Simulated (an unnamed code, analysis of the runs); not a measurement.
# From contact to tunnelling in a linear Fe chain, part 4 of 5

Aim: how does the conductance of a linear Fe chain fall as one bond is opened?

unnamed code; DFT PBE, plane waves, PAW; relaxation of a chain's period (the session's first sound run).

So far, conductance of the junction (G₀): step 4 (transmission, stretch of the bond -0.2 Å, k-mesh 1×1×5) 2.52; step 5 (stretch of the bond 0.3 Å) 2.33; step 7 (stretch of the bond 0.7 Å) 1.43; step 8 (stretch of the bond 1.2 Å) 0.864; step 9 (stretch of the bond 1.8 Å) 0.437.

**10. Conductance and thermopower from T(E)**

This step: Landauer integrals over the computed T(E), interpolated linearly between its energies (analysis of the runs above).

Numbers from this step:

```yaml
conductance_at_300_k_interpolated_from_t_e: 0.4370 G₀
thermopower_at_300_k: -1.743 μV/K
lorenz_number_over_l0: 1.002
spin_polarisation_of_the_transmission: 7.642 %
```

T(E) held rigid; rough near sharp steps of T(E). Table of conductance at 300 K by shift of the leads' level:

```tsv
shift of the leads' level (eV)	conductance at 300 K (G₀)
-1.65	0.279
-1.55	0.290
-1.45	0.310
-1.40	0.321
-1.30	0.340
-1.20	0.354
-1.10	0.366
-1.05	0.372
-0.95	0.383
-0.85	0.394
-0.75	0.404
-0.65	0.416
-0.60	0.420
-0.50	0.421
-0.40	0.422
-0.30	0.425
-0.20	0.425
-0.15	0.426
-0.05	0.432
0.05	0.442
0.15	0.463
0.20	0.480
0.30	0.523
0.40	0.570
0.50	0.618
0.60	0.665
0.65	0.687
0.75	0.728
0.85	0.762
0.95	0.791
1.05	0.816
1.10	0.828
1.20	0.852
1.30	0.877
1.40	0.937
1.45	0.983
1.55	1.01
1.65	1.05
```

T(E) held rigid; rough near sharp steps of T(E). The thermopower at 300 K by shift of the leads' level:

shift of the leads' level (eV), thermopower at 300 K (μV/K) and a bar from the least value:
```
    -1.65      -1.83 ######################
    -1.55      -4.04 #############
    -1.45      -5.21 #########
    -1.40      -4.90 ##########
    -1.30      -3.43 ################
    -1.20      -2.74 ###################
    -1.10      -2.29 ####################
    -1.05      -2.22 #####################
    -0.95      -2.13 #####################
    -0.85      -1.88 ######################
    -0.75      -1.89 ######################
    -0.65      -1.92 ######################
    -0.60      -1.09 #########################
    -0.50       0.08 ##############################
    -0.40      -0.45 ############################
    -0.30      -0.32 ############################
    -0.20       0.05 ##############################
    -0.15      -0.51 ############################
    -0.05      -1.54 #######################
     0.05      -2.22 #####################
     0.15      -4.63 ###########
     0.20      -5.64 #######
     0.30      -6.41 ####
     0.40      -6.17 #####
     0.50      -5.67 #######
     0.60      -4.98 ##########
     0.65      -4.65 ###########
     0.75      -3.81 ##############
     0.85      -2.97 ##################
     0.95      -2.45 ####################
     1.05      -2.20 #####################
     1.10      -2.15 #####################
     1.20      -2.07 #####################
     1.30      -2.61 ###################
     1.40      -7.34 
     1.45      -4.28 ############
     1.55      -2.18 #####################
     1.65      -3.92 ##############
```

The two levels move by half the bias each and T(E) is held rigid. The current from the zero-bias T(E) by bias:

```tsv
bias (V)	current from the zero-bias T(E) (μA)
0.000	0
0.100	3.39
0.200	6.78
0.300	10.2
0.400	13.7
0.500	17.2
0.600	20.9
0.700	24.6
0.800	28.4
0.900	32.3
1.000	36.2
1.100	40.3
1.200	44.5
1.300	48.7
1.400	53.0
1.500	57.4
1.600	61.8
1.700	66.2
1.800	70.7
1.900	75.3
2.000	79.8
```

The thermopower is -1.74 μV/K. The Lorenz ratio is 1.00, where the Wiedemann-Franz law gives 1. Moving the level by up to 0.1 eV either way gives -3.4 to -1.1 μV/K.

**11. Transmission between the leads, stretch of the bond 2.5 Å, k-mesh 1×1×5**

This step: DFT PBE, plane waves, PAW; transmission of a junction in a chain (unnamed code).

The bond is now opened by 2.5 Å, the other bonds kept.

The cell differs from the one that the last finished run ended in (c 28.991 → 29.691 Å).

The input, input.yaml:

```yaml
crystal:
  lattice:
    - [7.5, 0.0, 0.0]
    - [0.0, 7.5, 0.0]
    - [0.0, 0.0, 29.6913992144]
  atoms:
    - { symbol: Fe, position: [0.5, 0.5, 0.0], spin: 2.95 }
    - { symbol: Fe, position: [0.5, 0.5, 0.076316711], spin: 2.95 }
    - { symbol: Fe, position: [0.5, 0.5, 0.152633422], spin: 2.95 }
    - { symbol: Fe, position: [0.5, 0.5, 0.228950133], spin: 2.95 }
    - { symbol: Fe, position: [0.5, 0.5, 0.305266844], spin: 2.95 }
    - { symbol: Fe, position: [0.5, 0.5, 0.381583555], spin: 2.95 }
    - { symbol: Fe, position: [0.5, 0.5, 0.542099734], spin: 2.95 }
    - { symbol: Fe, position: [0.5, 0.5, 0.618416445], spin: 2.95 }
    - { symbol: Fe, position: [0.5, 0.5, 0.694733156], spin: 2.95 }
    - { symbol: Fe, position: [0.5, 0.5, 0.771049867], spin: 2.95 }
    - { symbol: Fe, position: [0.5, 0.5, 0.847366578], spin: 2.95 }
    - { symbol: Fe, position: [0.5, 0.5, 0.923683289], spin: 2.95 }
magnetization:
  spin_polarized: true
kpoints:
  mp_grid: { grid: [1, 1, 5] }
scf:
  occupations: { method: fermi_dirac, width: 0.05 }
hamiltonian:
  xc: pbe
output:
  transmission:
    e_range: [-2, 2]
    de: 0.035
    kmesh: [1, 1]
    reduced_basis: true
    leads: [[11, 0]]
  dos: { projected: true, e_range: [-4, 3] }
  write_potential: true
  write_density: true
  volumetric_format: npy
```

Command:

```bash
$ dft run input.yaml --threads 4 --pin off --max-ram 8192MiB --backend cpu --events-out ev --progress --plain --runs-dir out
```

Numbers of over 12 decimals in the logs are rounded to 6 here.

Log:

```text
[...]
Crystal: 12 atoms, lattice volume = 1670.141 Å³
Basis set: ecut = 420 eV, 32635 PW (Γ)
Bands: 137, of which v1, the nominal top of the filled ones, is band 96 counted from 1 (95 counted from 0)
Symmetry: 16 space group operations
[...]
k-points: 3 of 5
[...]
Starting moments: Σ|m| = 35.4 μB on 12 of 12 sites
[...]
filled         : 26.3 meV over the level at which it is neutral
    channels       : 1.000000e0 up, 5.000000e0 down
[...]
junction   : crystal 0 to crystal 0, -0.43 to 26.99 Å
    transmission   : 1.797724e-1 up, 1.234993e-1 down
[...]
conductance    : 2.0977e13 S/m² at 300 K (2.0975e13 on every other energy)
[...]
resistance     : 4.1787e-2 Ω µm² beyond half of each lead's own
[key lines of the parts left out:]
SCF converged after 34 iterations
Magnetization: 40.0130 μB (116.0065 up, 75.9935 down)
Free energy (F): -53726.288734 eV
Fermi energy:    -1.985235 eV
```

It took 2.4 min on 4 threads of Arm Neoverse V2, shared host; peak memory 4.2 GiB; 9 min of CPU time.

The conductance is 0.152 G₀, with 1 spin-up and 5 spin-down channels open in the lead. The conductance is 0.35 times that of the last run that gave one. The lead's Hamiltonian steps by 44.6 meV, which the program calls too much for a lead.

**12. Transmission between the leads, stretch of the bond 3.3 Å, k-mesh 1×1×4**

The bond is now opened by 3.3 Å, the other bonds kept.

The cell differs from the one that the last finished run ended in (c 29.691 → 30.491 Å).

input.yaml, the sections that differ from step 11:

```yaml
crystal:
  lattice:
    - [7.5, 0.0, 0.0]
    - [0.0, 7.5, 0.0]
    - [0.0, 0.0, 30.4913992144]
  atoms:
    - { symbol: Fe, position: [0.5, 0.5, 0.0], spin: 2.95 }
    - { symbol: Fe, position: [0.5, 0.5, 0.074314397], spin: 2.95 }
    - { symbol: Fe, position: [0.5, 0.5, 0.148628793], spin: 2.95 }
    - { symbol: Fe, position: [0.5, 0.5, 0.22294319], spin: 2.95 }
    - { symbol: Fe, position: [0.5, 0.5, 0.297257586], spin: 2.95 }
    - { symbol: Fe, position: [0.5, 0.5, 0.371571983], spin: 2.95 }
    - { symbol: Fe, position: [0.5, 0.5, 0.55411362], spin: 2.95 }
    - { symbol: Fe, position: [0.5, 0.5, 0.628428017], spin: 2.95 }
    - { symbol: Fe, position: [0.5, 0.5, 0.702742414], spin: 2.95 }
    - { symbol: Fe, position: [0.5, 0.5, 0.77705681], spin: 2.95 }
    - { symbol: Fe, position: [0.5, 0.5, 0.851371207], spin: 2.95 }
    - { symbol: Fe, position: [0.5, 0.5, 0.925685603], spin: 2.95 }
kpoints:
  mp_grid: { grid: [1, 1, 4] }
# magnetization, scf, hamiltonian, output: as in step 11
```

Log:

```text
[...]
Crystal: 12 atoms, lattice volume = 1715.141 Å³
Basis set: ecut = 420 eV, 33661 PW (Γ)
Bands: 137, of which v1, the nominal top of the filled ones, is band 96 counted from 1 (95 counted from 0)
Symmetry: 16 space group operations
[...]
k-points: 3 of 4
[...]
Starting moments: Σ|m| = 35.4 μB on 12 of 12 sites
[...]
filled         : 26.5 meV over the level at which it is neutral
    channels       : 1.000000e0 up, 5.000000e0 down
[...]
junction   : crystal 0 to crystal 0, -0.43 to 27.79 Å
    transmission   : 4.644043e-2 up, 2.891903e-2 down
[...]
conductance    : 5.2288e12 S/m² at 300 K (5.2300e12 on every other energy)
[...]
resistance     : 1.8525e-1 Ω µm² beyond half of each lead's own
[key lines of the parts left out:]
SCF converged after 36 iterations
Magnetization: 40.0051 μB (116.0026 up, 75.9974 down)
Free energy (F): -53726.254576 eV
Fermi energy:    -2.021323 eV
```

Wall time 3.8 min (4 threads); peak memory 5.6 GiB.

Table of transmission by energy, zero at the Fermi level:

```tsv
energy (eV)	spin up	spin down
-2.000	0.0150	0.00255
-1.895	0.0206	0.00271
-1.790	0.0234	0.00287
-1.685	0.0243	0.00309
-1.615	0.0249	0.00329
-1.510	0.0271	0.00368
-1.405	0.0311	0.00420
-1.300	0.0354	0.00487
-1.195	0.0388	0.00570
-1.090	0.0420	0.00669
-0.985	0.0448	0.00784
-0.915	0.0463	0.00871
-0.810	0.0473	0.0102
-0.705	0.0470	0.0123
-0.600	0.0460	0.0169
-0.495	0.0446	0.0189
-0.390	0.0436	0.0218
-0.285	0.0431	0.0254
-0.215	0.0433	0.0268
-0.110	0.0443	0.0274
-0.005	0.0464	0.0289
0.100	0.0499	0.0326
0.205	0.0549	0.0395
0.310	0.0617	0.0498
0.415	0.0707	0.0639
0.485	0.0781	0.0757
0.590	0.0915	0.0965
0.695	0.108	0.119
0.800	0.128	0.138
0.905	0.150	0.153
1.010	0.176	0.167
1.115	0.203	0.181
1.185	0.222	0.191
1.290	0.251	0.207
1.395	0.281	0.223
1.500	0.320	0.240
1.605	0.354	0.263
1.710	0.395	0.302
1.815	0.444	0.286
1.885	0.481	0.353
```

The conductance is 0.0380 G₀, with 1 spin-up and 5 spin-down channels open in the lead. The conductance is 0.25 times that of the last run that gave one. The lead's Hamiltonian steps by 46.6 meV, which the program calls too much for a lead. The largest term of the program's error estimate is 62 %.

**13. The open system, stretch of the bond 4.2 Å, k-mesh 1×1×4**

The bond is now opened by 4.2 Å, the other bonds kept.

The cell differs from the one that the last finished run ended in (c 30.491 → 31.391 Å).

input.yaml, the sections that differ from step 12:

```yaml
crystal:
  lattice:
    - [7.5, 0.0, 0.0]
    - [0.0, 7.5, 0.0]
    - [0.0, 0.0, 31.3913992144]
  atoms:
    - { symbol: Fe, position: [0.5, 0.5, 0.0], spin: 2.95 }
    - { symbol: Fe, position: [0.5, 0.5, 0.072183783], spin: 2.95 }
    - { symbol: Fe, position: [0.5, 0.5, 0.144367565], spin: 2.95 }
    - { symbol: Fe, position: [0.5, 0.5, 0.216551348], spin: 2.95 }
    - { symbol: Fe, position: [0.5, 0.5, 0.28873513], spin: 2.95 }
    - { symbol: Fe, position: [0.5, 0.5, 0.360918913], spin: 2.95 }
    - { symbol: Fe, position: [0.5, 0.5, 0.566897305], spin: 2.95 }
    - { symbol: Fe, position: [0.5, 0.5, 0.639081087], spin: 2.95 }
    - { symbol: Fe, position: [0.5, 0.5, 0.71126487], spin: 2.95 }
    - { symbol: Fe, position: [0.5, 0.5, 0.783448652], spin: 2.95 }
    - { symbol: Fe, position: [0.5, 0.5, 0.855632435], spin: 2.95 }
    - { symbol: Fe, position: [0.5, 0.5, 0.927816217], spin: 2.95 }
# magnetization, kpoints, scf, hamiltonian, output: as in step 12
```

Log:

```text
[...]
Crystal: 12 atoms, lattice volume = 1765.766 Å³
Basis set: ecut = 420 eV, 34561 PW (Γ)
Bands: 137, of which v1, the nominal top of the filled ones, is band 96 counted from 1 (95 counted from 0)
Symmetry: 16 space group operations
[...]
k-points: 3 of 4
[...]
Starting moments: Σ|m| = 35.4 μB on 12 of 12 sites
[...]
filled         : 26.5 meV over the level at which it is neutral
    channels       : 1.000000e0 up, 5.000000e0 down
[...]
junction   : crystal 0 to crystal 0, -0.43 to 28.69 Å
    transmission   : 9.297617e-3 up, 5.521775e-3 down
[...]
conductance    : 1.0334e12 S/m² at 300 K (1.1266e12 on every other energy)
[...]
resistance     : 9.6164e-1 Ω µm² beyond half of each lead's own
[key lines of the parts left out:]
SCF converged after 35 iterations
Magnetization: 40.0034 μB (116.0017 up, 75.9983 down)
Free energy (F): -53726.245113 eV
Fermi energy:    -2.064043 eV
```

It took 3.8 min on 4 threads; peak memory 5.7 GiB.

The transmission by energy, zero at the Fermi level:

```tsv
energy (eV)	spin up	spin down
-2.000	0.00188	2.9e-4
-1.895	0.00266	3.1e-4
-1.790	0.00309	3.4e-4
-1.685	0.00326	3.7e-4
-1.615	0.00338	4.0e-4
-1.510	0.00374	4.6e-4
-1.405	0.00437	5.4e-4
-1.300	0.00510	6.4e-4
-1.195	0.00576	7.7e-4
-1.090	0.00642	9.3e-4
-0.985	0.00704	0.00112
-0.915	0.00738	0.00127
-0.810	0.00773	0.00153
-0.705	0.00788	0.00190
-0.600	0.00789	0.00279
-0.495	0.00786	0.00322
-0.390	0.00787	0.00383
-0.285	0.00799	0.00462
-0.215	0.00817	0.00496
-0.110	0.00861	0.00516
-0.005	0.00930	0.00552
0.100	0.0103	0.00639
0.205	0.0117	0.00795
0.310	0.0136	0.0103
0.415	0.0162	0.0138
0.485	0.0183	0.0168
0.590	0.0224	0.0225
0.695	0.0275	0.0289
0.800	0.0340	0.0351
0.905	0.0420	0.0404
1.010	0.0516	0.0456
1.115	0.0629	0.0513
1.185	0.0712	0.0556
1.290	0.0851	0.0629
1.395	0.101	0.0710
1.500	0.120	0.0796
1.605	0.141	0.0912
1.710	0.166	0.111
1.815	0.198	0.107
1.885	0.223	0.142
```

The conductance is 0.00750 G₀, with 1 spin-up and 5 spin-down channels open in the lead. The conductance is 0.20 times that of the last run that gave one. The lead's Hamiltonian steps by 46.9 meV, which the program calls too much for a lead. The largest term of the program's error estimate is over 1000 %.

**14. Side by side**

Times are for 4 threads of Arm Neoverse V2, shared host. Results by setting:

```tsv
no.	stretch of the bond (Å)	conductance at 300 K (G₀)	time	memory (GiB)
1	-0.2	2.516	3.3 min	4.4
2	0.3	2.333	4.1 min	4.5
3	0.7	1.426	3.2 min	4.5
4	1.2	0.8644	3 min	5.4
5	1.8	0.4371	3.3 min	5.5
6	2.5	0.1523	2.4 min	4.2
7	3.3	0.03796	3.8 min	5.6
8	4.2	0.007502	3.8 min	5.7
```

The runs together, line spin up. The transmission, spin up by energy, zero at the Fermi level:

```tsv
energy (eV)	-0.2	0.3	1.2	1.8	3.3	4.2
-2.000	3.58	2.95	0.889	0.373	0.0150	0.00188
-1.790	3.24	2.58	0.886	0.453	0.0234	0.00309
-1.615	3.10	2.55	0.890	0.457	0.0249	0.00338
-1.405	2.99	2.48	0.941	0.519	0.0311	0.00437
-1.195	2.43	2.03	0.926	0.559	0.0388	0.00576
-0.985	0.987	1.000	0.879	0.570	0.0448	0.00704
-0.810	0.999	1	0.877	0.570	0.0473	0.00773
-0.600	0.998	1.000	0.857	0.541	0.0460	0.00789
-0.390	0.998	1.000	0.827	0.501	0.0436	0.00787
-0.215	0.998	0.999	0.804	0.477	0.0433	0.00817
-0.005	0.999	0.998	0.792	0.471	0.0464	0.00930
0.205	0.999	0.998	0.800	0.494	0.0549	0.0117
0.415	1.000	0.998	0.828	0.545	0.0707	0.0162
0.590	0.999	0.999	0.861	0.605	0.0915	0.0224
0.800	0.999	1.000	0.902	0.685	0.128	0.0340
1.010	0.998	1	0.938	0.762	0.176	0.0516
1.185	0.998	1.000	0.959	0.814	0.222	0.0712
1.395	2.97	1.85	0.976	0.860	0.281	0.101
1.605	2.97	2.87	1.51	1.07	0.354	0.141
1.815	2.98	2.94	1.86	1.28	0.444	0.198
```

**15. Fit**

This step: exponential fit of the tunnelling conductance (analysis of the runs above).

A straight line through the logarithm tests for exponential decay.

The conductance of the junction by stretch of one bond:

```tsv
stretch of one bond (Å)	conductance of the junction (G₀)
1.800	0.437
2.500	0.152
3.300	0.0380
4.200	0.00750
```

Least-squares line through the logarithm of the conductance of the junction (ln values against stretch of one bond). The fit:

```tsv
slope	intercept	r.m.s. residual	points
-1.702	2.301	0.05792	4
```

By hand, from the two widest gaps: β = ln(0.0380 / 0.00750) / 0.9 Å = 1.80 per Å. With G ∝ exp(−2κd), κ = 0.901 Å⁻¹, and a flat barrier of ħ²κ²/2m = 3.81 eV·Å² × κ² = 3.09 eV would give it.

[end of part 4 of 5]

[Logs are printed without paths, hosts, clocks, repeated set-up lines and the standing remarks that a program may print on its own settings, such as how far it seeks lower states.]

[Hosts, paths, dates, database ids (printed as entryN), source tags and the programs' standing remarks are cut or masked in the printed files.]
